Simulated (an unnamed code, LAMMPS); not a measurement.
# Liquid mixture of toluene and H2O at 300 K (108 atoms): cheaper and dearer calculations compared, part 2 of 2

One fixed geometry of liquid mixture of toluene and H2O at 300 K (108 atoms) is solved on a ladder of settings. A setting counts as converged where the r.m.s. difference of forces stays under 1 % of the r.m.s. force.

unnamed code; Kohn-Sham DFT, PBE+D4, PAW (set soft_2), plane waves.

The cell: 42 C, 60 H and 6 O. The network of contacts between molecules at the start is that of the classical potential that made the cell. The density was typed from a rule of thumb and may lie off the real one at this temperature. Sampling is at Γ alone, for a cell whose shortest periodic width is 11 Å.

So far. Step 6 (Support functions low): Forces differ from the reference by 6.8 meV/Å r.m.s., 0.71 % of their size, within a tolerance of 1 %; the energy by -3.8 meV/atom and the pressure by -0.030 GPa. It took 67 s and 11 cycles; the reference's time can't be set against it, since the two runs asked for unlike analyses. Step 7 (Dispersion off): Forces differ from the reference by 5.3 meV/Å r.m.s., 0.55 % of their size; the pressure by +0.65 GPa.

**9. What the reference run shows**

The comparisons rest on this run, so its electronic structure is set out here.

Neighbours are counted within 1.34 Å (H-C), 1.21 Å (H-O), 1.85 Å (C-C).

Length of the force by element and coordination:

```csv
element,coordination,atoms,mean length of the force (eV/Å),spread,least,most
C,all,42,2.03,1.01,0.0909,4.71
C,3,36,1.94,0.963,0.0909,4.71
C,4,6,2.54,1.10,0.891,4.52
H,all,60,1.03,0.555,0.297,2.56
O,all,6,0.627,0.206,0.205,0.873
```

Löwdin charges by element and coordination (they lack the spilled electrons, 0.032 e an atom on average):

```csv
element,coordination,atoms,mean charge (e),spread,least,most
C,all,42,-0.154,0.145,-0.479,0.0773
C,3,36,-0.102,0.0752,-0.167,0.0773
C,4,6,-0.464,0.0099,-0.479,-0.452
H,all,60,0.235,0.0829,0.167,0.413
O,all,6,-0.702,0.0199,-0.730,-0.671
```

States in the cell by windows of 1 eV, zero at the Fermi level; the larger projections on atomic orbitals stand beside the total:

```csv
from (eV),to (eV),total,C p,H s,O p,C s
-14,-13,11.6,3.1,2.6,0.0,5.7
-13,-12,0.4,0.1,0.1,0.0,0.2
-12,-11,11.6,6.1,1.7,0.0,3.5
-11,-10,12.4,6.6,2.0,0.0,3.5
-10,-9,10.1,1.8,2.9,5.1,0.2
-9,-8,13.9,6.1,3.8,3.0,0.7
-8,-7,27.5,19.0,5.9,0.1,2.1
-7,-6,28.0,18.9,6.4,1.6,0.5
-6,-5,32.8,20.4,6.4,4.8,0.3
-5,-4,29.6,19.3,5.9,3.8,0.1
-4,-3,12.4,2.5,0.6,9.2,0.0
-3,-2,25.4,22.1,0.6,2.5,0.1
-2,-1,0.2,0.2,0.0,0.0,0.0
-1,1,0.0,0.0,0.0,0.0,0.0
1,2,0.3,0.2,0.0,0.0,0.0
2,3,25.7,20.9,2.2,0.1,0.4
3,4,11.7,1.3,4.8,0.3,1.1
4,5,19.8,2.5,6.8,0.3,1.8
```

The curve was stored every 0.100 eV, coarse against its broadening of 0.08 eV, so these counts are rough.

Between -22 and -14 eV lie 48 more states.

The levels nearest the highest filled one (over half full), pooled over k-points and spins:

```csv
level less the highest filled one (eV),occupation
-0.445,2
-0.415,2
-0.166,2
-0.118,2
-0.0932,2
0,2
4.13,0
4.25,0
4.29,0
4.33,0
4.40,0
4.41,0
```

Valence density in the ac plane at fractional y = 0.301, with atoms of H and C and O within 0.2 Å of it. It is the smooth field of the valence electrons, not physical close to the nuclei.

Ten steps, logarithmic in the rise over the least value, from '_' (0.0 e/Å³) to '@' (5.9 e/Å³), each cell a mean:
```
__________..--**%%@@%%**==::__________..____________________
__________..==**%%@@%%##++::______....::..__________________
__________..==**##**++++==::______..::::....________________
__________..::==----::::....______........__________________
______________....________....::........____________________
________________________..::----------..____________________
........____________....::--==++****++--..__________________
::----::..______....::--==++++********==..______....::::..::
==++**++--..__....::--==++**++======--::______..::======----
==++****--..__....::--++****++--::....________::==****++====
--====--::..__......--++####++--..____________..==****++==--
::::::....________..::--++**==::______________..::--==--::::
________________........::::::..__________________........__
______________........______________________________________
____________....::::..______________________________________
____________....::::..______________________________________
__________..::------..________________..........____________
________..::==++**++::____________....::------::............
..______::==**####++::..________..::==++****++====--------::
--::....::==####**==::__________..==**########************++
++--......--**##**--..__________..==******######**##########
++--..__..::==**==::..__________..::--======++++++**********
--::..____..::------::..____________....::::::----==========
..__________::==**##**--::__________________..........::::..
```
Columns run along a (10.7 Å), rows up along c (10.7 Å). Atoms in or near the plane, at fractional coordinates: H at (0.85, 0.58), H at (0.09, 0.61), H at (0.43, 0.53), H at (0.60, 0.69), C at (0.92, 0.13), C at (0.69, 0.17), O at (0.31, 0.95), H at (0.39, 0.93), H at (0.24, 0.89), H at (0.24, 0.11), H at (0.28, 0.25).

Electrostatic potential energy in the ac plane at fractional y = 0.301, with atoms of H and C and O within 0.2 Å of it. With pseudopotentials it is smooth inside the atoms' cores, unlike the true potential.

Values in eV, 13 rows by 16 columns, each cell a mean:
```
  4   4   3  -1 -29 -33 -18   0   3   3   3   4   5   5   5   5
  4   4   2 -14 -19  -6  -7   1   3   3   2   3   4   5   5   4
  4   4   3   2   2   4   4   3   3   3   3   4   4   5   5   4
  4   4   4   4   4   4   3  -3 -10 -16  -3   4   4   4   4   4
 -1 -14   0   4   4   2  -9  -9  -6  -7   0   4   3   0   0   1
 -2  -9   1   4   4   2 -17 -16   2   4   4   4   2 -17 -10  -1
  4   4   4   3   4   4  -2  -5   3   4   4   4   4   3   3   4
  5   4   4   4   4   5   5   4   4   4   4   4   4   4   4   5
  5   5   5   4   2   4   5   5   4   5   5   5   5   5   5   5
  5   5   5   0 -24  -4   4   4   4   4   1  -2   3   4   4   4
  2   5   4 -13 -15   2   4   4   3  -6 -24 -33 -15 -11 -16 -11
 -3   3   3 -15 -14   4   5   4   3   0  -6 -12 -12 -16 -28 -23
  3   4   4   2  -3  -3   3   3   4   4   4   4   4   3   2   2
```
Columns run along a (10.7 Å; values clipped at the 3rd and 97th percentile), rows up along c (10.7 Å). Atoms in or near the plane, at fractional coordinates: H at (0.85, 0.58), H at (0.09, 0.61), H at (0.43, 0.53), H at (0.60, 0.69), C at (0.92, 0.13), C at (0.69, 0.17), O at (0.31, 0.95), H at (0.39, 0.93), H at (0.24, 0.89), H at (0.24, 0.11), H at (0.28, 0.25).

Mean Löwdin charges: C -0.15, H +0.23, O -0.70 e (they miss 1.3 % of the electrons, so they add up to more than the cell's charge). The largest share in the top eV of filled states is C p (86 % of the projected weight), and in the lowest eV of empty states C p (88 % of the projected weight).

**10. Local order**

Bonds and neighbours are counted at the geometry of the runs.

Density 0.889 g/cm³, 11.43 Å³ an atom.

Pair distribution functions g(r), in bins of 0.2 Å:

```csv
r (Å),total,H-H,H-C,H-O,C-C,C-O,O-O
0.90,0.62,0.00,0.00,10.05,0.00,0.00,0.00
1.10,3.81,0.00,7.89,6.50,0.00,0.00,0.00
1.30,0.98,0.00,0.00,0.00,6.55,0.00,0.00
1.50,0.81,0.00,0.00,0.00,5.33,0.00,0.00
1.70,0.58,1.78,0.00,0.43,0.00,0.00,0.00
1.90,0.19,0.40,0.00,1.17,0.00,0.00,0.00
2.10,1.32,0.24,2.84,0.33,0.00,0.00,0.00
2.30,0.72,0.85,0.51,0.28,1.50,0.00,0.00
2.50,1.08,1.75,0.21,0.21,2.86,0.00,0.00
2.70,0.83,1.01,0.67,0.74,1.05,0.00,7.35
2.90,0.70,0.92,0.63,0.81,0.42,0.00,9.67
3.10,0.68,0.99,0.62,1.42,0.06,0.00,2.71
3.30,1.14,1.04,1.46,2.05,0.10,1.07,0.00
3.50,1.02,0.85,1.30,1.56,0.13,1.90,0.00
3.70,0.91,1.12,0.86,1.09,0.64,0.71,0.00
3.90,1.08,0.90,1.28,1.17,0.88,0.89,0.00
4.10,0.94,0.77,1.06,1.14,0.82,1.05,1.65
4.30,1.02,1.13,0.97,0.82,1.02,1.05,1.43
4.50,1.00,1.01,1.09,0.68,0.88,0.98,0.00
4.70,1.17,1.01,1.23,1.47,1.28,0.97,1.25
4.90,1.02,1.20,0.92,0.57,0.91,1.78,0.00
5.10,0.97,0.97,0.94,0.68,1.16,1.12,0.00
5.30,0.96,0.89,0.95,1.01,0.99,1.18,1.98
```

Bonds by pair of elements; cutoffs follow the first minimum of g(r), held within bounds set by covalent radii, and pairs that aren't listed don't count as bonded:

```csv
pair A-B,cutoff (Å),bonds,mean length (Å),spread (Å),shortest (Å),B about A,A about B
H-C,1.34,48,1.09,0.031,1.03,0.8,1.14
H-O,1.21,12,1,0,1,0.2,2
C-C,1.85,42,1.41,0.049,1.32,2,2
```

How many atoms have how many bonded neighbours:

```csv
element,mean,1,2,3,4
C,3.14,0,0,36,6
H,1,60,0,0,0
O,2,0,6,0,0
```

Rings of the network by King's shortest-path rule, up to 12 atoms, one path for each pair of neighbours; H, halogens, alkali and alkaline-earth atoms are left out, and the last column divides by all other atoms, bonded or not:

```csv
ring size (atoms),rings,per network atom
6,6,0.125
```

By these cutoffs 86 % of C atoms have 3, all H atoms have 1 and all O atoms have 2 bonded neighbours. All rings counted have 6 atoms.

The surroundings of C2, which bears the longest force, nearest first, numbered as they follow in the input and with coordinates relative to it.

```csv
atom,x,y,z,distance (Å),bonds,Löwdin charge (e),Fx,Fy,Fz (eV/Å)
C2,0.00,0.00,0.00,0.00,3,0.08,1.35,3.15,3.23
C3,-0.73,-0.84,-0.71,1.32,3,-0.13,-0.92,-2.16,-0.75
C7,0.07,1.41,-0.29,1.44,3,-0.15,-0.37,-1.86,-1.45
C1,0.63,-0.53,1.24,1.49,4,-0.48,0.35,1.98,0.08
H8,1.09,-1.44,0.98,2.06,1,0.21,1.13,-1.44,-0.07
H10,1.33,0.22,1.61,2.10,1,0.20,0.31,-0.42,0.19
H11,-0.97,-1.86,-0.37,2.12,1,0.18,0.33,0.21,-0.18
H15,0.71,2.03,0.29,2.17,1,0.20,0.29,0.63,0.69
H9,-0.05,-0.73,2.06,2.18,1,0.20,-0.78,-0.11,0.48
C4,-1.14,-0.40,-1.92,2.27,3,-0.13,-1.24,0.68,-0.53
```

The column of bonds counts only the pairs H-C within 1.34 Å, H-O within 1.21 Å, C-C within 1.85 Å; other neighbours, such as metal atoms beside each other in a compound, aren't counted, and periodic images can show an atom twice.

**11. Results**

| Quantity | Value |
| --- | --- |
| free energy per atom | -138.0166 eV/atom |
| pressure | 0.8815 GPa |
| r.m.s. force component | 0.962 eV/Å |
| gap (highest filled to lowest empty level) | 4.13 eV |
| wall time of the 5 DFT runs | 2.3 min |

What this shows: No finished run tests a higher cutoff or a denser k-mesh on its own, so convergence there is open. Of the numerical variants, support functions low (0.71 %) stays within 1 % of the reference. Among the changes of functional, dispersion, potentials or spin set against this reference, functional LDA (no dispersion) moves the forces most, by 226 meV/Å r.m.s. (24 %). At 108 atoms the run with support functions low takes roughly 6.0 times the time of plane waves (whose run also made extra analyses, so the like-for-like ratio is larger), in 11 SCF cycles against 9. Differences between support functions and plane waves include what basis error the plane-wave run still has.

In the run with charge -1 (spin polarised): the moment of 0.52 μB falls short of a whole electron because smearing spreads the odd electron over both spins. In the reference run: between filled and empty levels lie 4.13 eV (at Γ alone); a semilocal functional tends to put such gaps too low. In a disordered cell it changes from sample to sample and from frame to frame. With the cutoffs above, 86 % of C atoms have 3, all H atoms have 1 and all O atoms have 2 bonded neighbours.

**Limits.** In the spin-polarised runs the search for a state of lower energy was switched off. The force components of 0.96 eV/Å r.m.s. come partly from thermal motion and partly from the difference between the classical potential and DFT, above all in bond lengths inside molecules. The pressure of a single frame lacks the kinetic term. Charged cells carry a uniform neutralising background, with no correction for images.

Wall times in the study that this comes from, which may hold more runs than are used here (H10C7O, 108 atoms), on shared hosts:

| program | run | level | charge | k-mesh | cutoff | hardware | wall time |
| --- | --- | --- | --- | --- | --- | --- | --- |
| unnamed code | SCF and DOS | PBE+D4 | 0 | 1×1×1 | 420 eV | 4 threads of Arm Neoverse V2 | 11 s |
| unnamed code | SCF and DOS | PBE+D4, spin-polarised | -1 | 1×1×1 | 420 eV | 4 threads of Arm Neoverse V2 | 41 s |
| unnamed code | SCF and DOS | LDA | 0 | 1×1×1 | 420 eV | 4 threads of Arm Neoverse V2 | 8.4 s |
| unnamed code | SCF and DOS | PBE+D4, low-accuracy support functions | 0 | 1×1×1 | 420 eV | 4 threads of Arm Neoverse V2 | 67 s |
| unnamed code | SCF and DOS | PBE | 0 | 1×1×1 | 420 eV | 4 threads of Arm Neoverse V2 | 8.7 s |

[Logs are printed without paths, hosts, clocks, repeated set-up lines and the standing remarks that a program may print on its own settings, such as how far it seeks lower states.]

[Hosts, paths, dates, database ids (printed as entryN), source tags and the programs' standing remarks are cut or masked in the printed files.]
